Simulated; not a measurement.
# SnSe2/SnSe2 (1T bilayer): band edges against the vacuum level

Aim: where the band edges of SnSe2/SnSe2 (1T bilayer) lie below the vacuum, level by level.

Main program and level: unnamed code; density functionals and G0W0, plane waves, PAW, Coulomb interaction cut off across the vacuum.

This is a report of a sequence of runs, with most program output left out.

## 1. Set-up

The cell holds 6 atoms: 2 Sn and 4 Se. Its edges and angles: a = 3.831 Å, b = 3.831 Å, c = 42.000 Å, α = 90.0°, β = 90.0°, γ = 120.0°. Regions: layer 1 (SnSe2), 3 atoms (1 Sn and 2 Se); layer 2 (SnSe2), 3 atoms (1 Sn and 2 Se). Vacuum lies along c.

Coordinates:

```cif
data_structure
_symmetry_space_group_name_H-M 'P 1'
_symmetry_Int_Tables_number 1
_cell_length_a 3.8312
_cell_length_b 3.8312
_cell_length_c 42.0000
_cell_angle_alpha 90.000
_cell_angle_beta 90.000
_cell_angle_gamma 120.000
_cell_volume 533.89
loop_
_atom_site_label
_atom_site_type_symbol
_atom_site_fract_x
_atom_site_fract_y
_atom_site_fract_z
_atom_site_occupancy
Sn1 Sn 0.00000 0.00000 0.42595 1
Se2 Se 0.33333 0.66667 0.46390 1
Se3 Se 0.66667 0.33333 0.38796 1
Sn4 Sn 0.33333 0.66667 0.57405 1
Se5 Se 0.66667 0.33333 0.61204 1
Se6 Se 0.00000 0.00000 0.53610 1
```

The structure was relaxed with PBE-D3(BJ). In the band run's own cell and settings the largest force is 0.09 eV/Å. The runs that relaxed it are not among those shown. The Coulomb interaction is cut off across the vacuum.

## 2. PBE, 6×6×1 mesh

Levels along a band path, at the cheap level, show where the edges lie and whether the meshes to come will hold them.

This step: DFT, PBE, plane waves, PAW; PAW set soft_1.

Contents of input.yaml:

```yaml
crystal:
  lattice:
    - [3.831197369, 0.0, 0.0]
    - [-1.9155986845, 3.3179142485, 0.0]
    - [0.0, 0.0, 42.0]
  atoms:
    - { symbol: Sn, position: [0.0, 0.0, 0.4259451753] }
    - { symbol: Se, position: [0.3333333333, 0.6666666667, 0.4639035979] }
    - { symbol: Se, position: [0.6666666667, 0.3333333333, 0.3879572169] }
    - { symbol: Sn, position: [0.3333333333, 0.6666666667, 0.5740548247] }
    - { symbol: Se, position: [0.6666666667, 0.3333333333, 0.6120427831] }
    - { symbol: Se, position: [0.0, 0.0, 0.5360964021] }
  periodic: [true, true, false]
kpoints:
  mp_grid: { grid: [6, 6, 1] }
  band_path:
    path:
      - [0, 0, 0]
      - [0.5, 0, 0]
      - [0.3333333333333, 0.3333333333333, 0]
      - [0, 0, 0]
    npoints: 10
hamiltonian:
  xc: pbe
  pseudopotentials: { kind: paw, paw: { folder: soft_1 } }
scf:
  occupations: { method: fermi_dirac, width: 0.02 }
  n_extra_bands: 6
output:
  eigenvalues: true
  forces: true
  stress: true
  write_density: true
  write_potential: true
  elf: true
  volumetric_format: npy
```

Launch:

```bash
dft run input.yaml --threads 4 --pin off --max-ram 17510MiB --backend cpu --events-out ev --progress --plain --runs-dir out
```

Elapsed: 5.7 s, on 4 threads of AMD EPYC 9R14 (Zen 4), shared host; peak memory 1.3 GiB.

This step gave:

```yaml
filled_bands: 46
gap: 0.4792 eV
valence_top_at: k = (0.150, 0.000, 0.000)
conduction_bottom_at: M
least_direct_gap: 0.7801 eV
cell_height: 42 Å
thickness_between_outer_atoms: 9.412 Å
ionisation_potential_top_face: 5.940 eV
electron_affinity_top_face: 5.461 eV
```

The gap is indirect, with the least direct gap 0.30 eV higher.

The planar mean of the electrostatic potential energy by height above the sheet's middle:

height above the sheet's middle (Å), planar mean of the electrostatic potential energy (eV) and a bar from the least value:
```
     -8.5        0.0 ##############################
     -8.0        0.0 ##############################
     -7.5        0.0 ##############################
     -7.0        0.0 ##############################
     -6.5       -0.2 #############################
     -6.0       -0.9 ############################
     -5.5       -4.0 ###################
     -5.0       -6.5 ############
     -4.5       -7.4 ##########
     -4.0       -9.8 ####
     -3.5      -11.2 
     -3.0      -10.5 ##
     -2.5      -11.0 
     -2.0       -8.8 ######
     -1.5       -6.8 ############
     -1.0       -6.1 ##############
     -0.5       -2.2 ########################
      0.0       -0.9 ############################
      0.5       -2.2 ########################
      1.0       -6.1 ##############
      1.5       -6.8 ############
      2.0       -8.8 ######
      2.5      -11.0 
      3.0      -10.5 ##
      3.5      -11.2 
      4.0       -9.8 ####
      4.5       -7.4 ##########
      5.0       -6.5 ############
      5.5       -4.0 ###################
      6.0       -0.9 ############################
      6.5       -0.2 #############################
      7.0        0.0 ##############################
      7.5        0.0 ##############################
      8.0        0.0 ##############################
      8.5        0.0 ##############################
```

## 3. HSE06, 6×6×1 mesh

HSE06 mixes in a quarter of exact exchange at short range. Exchange couples all pairs of k points, which makes a full band path dear, so levels are read on the mesh and at chosen points.

This step: DFT, HSE06, plane waves, PAW; PAW set soft_1.

Edit input.yaml of step 2 so:

```diff
@@ -17,12 +17,12 @@
     path:
-      - [0, 0, 0]
-      - [0.5, 0, 0]
-      - [0.3333333333333, 0.3333333333333, 0]
-      - [0, 0, 0]
-    npoints: 10
+      - [0.0, 0.0, 0.0]
+      - [0.5, 0.0, 0.0]
+      - [0.3333333333, 0.3333333333, 0.0]
+      - [0.15, 0.0, 0.0]
+    npoints: 1
 hamiltonian:
-  xc: pbe
+  xc: hse06
   pseudopotentials: { kind: paw, paw: { folder: soft_1 } }
 scf:
-  occupations: { method: fermi_dirac, width: 0.02 }
+  occupations: { method: fixed }
   n_extra_bands: 6
@@ -30,7 +30 @@
   eigenvalues: true
-  forces: true
-  stress: true
-  write_density: true
-  write_potential: true
-  elf: true
-  volumetric_format: npy
```

It took 2.6 min on 4 threads; peak memory 9 GiB; 9.6 min of CPU time.

Numbers from this step:

| Property | Result |
| --- | --- |
| gap | 1.092 eV |
| valence top at | k = (0.150, 0.000, 0.000) |
| conduction bottom at | M |
| least direct gap | 1.427 eV |
| cell height | 42 Å |
| thickness between outer atoms | 9.412 Å |
| ionisation potential (top face) | 6.476 eV |
| electron affinity (top face) | 5.384 eV |
| exact-exchange fraction | 0.25 |

The gap stands +0.61 eV against PBE.

## 4. G0W0@PBE, 364 bands, 6×6×1 mesh

Now the one-shot GW correction: screening in the RPA, then the self-energy of the levels asked for. This step takes PAW set soft_1 files.

This step: G0W0 on PBE, plane waves, PAW; PAW set soft_1.

Edit input.yaml of step 3 so:

```diff
@@ -15,11 +15,4 @@
   mp_grid: { grid: [6, 6, 1] }
-  band_path:
-    path:
-      - [0.0, 0.0, 0.0]
-      - [0.5, 0.0, 0.0]
-      - [0.3333333333, 0.3333333333, 0.0]
-      - [0.15, 0.0, 0.0]
-    npoints: 1
 hamiltonian:
-  xc: hse06
+  xc: pbe
   pseudopotentials: { kind: paw, paw: { folder: soft_1 } }
@@ -27,4 +20,7 @@
   occupations: { method: fixed }
-  n_extra_bands: 6
-output:
-  eigenvalues: true
+gw:
+  n_empty_bands: 318
+  ecut_chi: 41
+  qp_bands: [v2, c2]
+  qp_kpoints: band_edges
+  screening: { model: contour_deformation }
```

It took 95 s on 4 threads; peak memory 3 GiB.

This step gave:

```
bands summed                                 : 364
plane waves in the screening matrix          : 259
G0W0 gap on the mesh                         : 1.162 eV
k of the valence top                         : 0, 0.1667, 0
k of the conduction bottom                   : 0, -0.5, 0
starting gap on the mesh                     : 0.4850 eV
least direct G0W0 gap on the computed points : 1.502 eV
```

The gap on the mesh goes from 0.48 eV to 1.16 eV, a correction of +0.68 eV. Between the two edge states, bare exchange in place of the xc potential would open the gap by 4.96 eV, and correlation takes back 4.28 eV.

## 5. G0W0@PBE, 833 bands, 6×6×1 mesh

Another rung: the empty bands reach about as high as the screening cutoff, so the two stay in balance.

Edit input.yaml of step 4 so:

```diff
@@ -20,5 +20,6 @@
   occupations: { method: fixed }
+  convergence: { dr2_threshold: 1.0e-10 }
 gw:
-  n_empty_bands: 318
-  ecut_chi: 41
+  n_empty_bands: 787
+  ecut_chi: 75.0
   qp_bands: [v2, c2]
```

It took 11 min on 4 threads; peak memory 7.6 GiB.

This step gave:

```
bands summed                                 : 833
plane waves in the screening matrix          : 797
G0W0 gap on the mesh                         : 1.198 eV
k of the valence top                         : 0, 0.1667, 0
k of the conduction bottom                   : 0, -0.5, 0
starting gap on the mesh                     : 0.4850 eV
least direct G0W0 gap on the computed points : 1.519 eV
```

Against the run with 6×6×1 mesh, 318 empty bands, screening to 41 eV, PAW set soft_1 files, the gap moves by +0.04 eV.

## 6. Edges on one scale

Energies in eV below the vacuum level of the top face. Times are wall times on 4 threads of AMD EPYC 9R14 (Zen 4), shared host, good to a factor of about two.

```
              level   mesh  ionisation potential  electron affinity  difference     time
                PBE  6×6×1                  5.94               5.46        0.48    5.7 s
              HSE06  6×6×1                  6.48               5.38        1.09  2.6 min
G0W0@PBE, 364 bands  6×6×1                  6.04               4.88        1.16     95 s
G0W0@PBE, 833 bands  6×6×1                  6.34               5.14        1.20   11 min
```

## 7. Summary of results

| Item | Value |
| --- | --- |
| PBE | IP 5.94 eV, EA 5.46 eV |
| HSE06 | IP 6.48 eV, EA 5.38 eV |
| G0W0@PBE, 833 bands (short of the band limit) | IP 6.34 eV, EA 5.14 eV |
| estimated G0W0 limit | IP 6.56 eV, EA 5.34 eV |
| known limits | not at the basis limit; coarse mesh for a sheet; no spin-orbit coupling |

In words: From 364 to 833 bands the ionisation potential grows by +0.30 eV while the gap changes by +0.04 eV. A line in one over the bands estimates limits of 6.56 eV and 5.34 eV. Against PBE, G0W0 at that limit moves the valence edge by −0.62 eV and the conduction edge by +0.12 eV. Absolute G0W0 levels, the valence edge above all, usually converge more slowly with bands than the gap, and all values hold for this one mesh. The mesh in the plane is coarse for a sheet; gap and any exciton binding can still move on denser ones. The many-body steps are scalar-relativistic: spin-orbit coupling is not in them.

[Paths, hosts, dates, memory and timing lines, banners, echoed tables and standing remarks are left out of the program output.]

[Logs are printed without paths, hosts, clocks, repeated set-up lines and the standing remarks that a program may print on its own settings, such as how far it seeks lower states.]

[Runs of the session that timed out or met a known fault of the program may be left out.]

[Cells called generated may have been cut or substituted from an entry of the Crystallography Open Database or the Materials Project.]

[Hosts, paths, dates, database ids (printed as entryN), source tags and the programs' standing remarks are cut or masked in the printed files.]
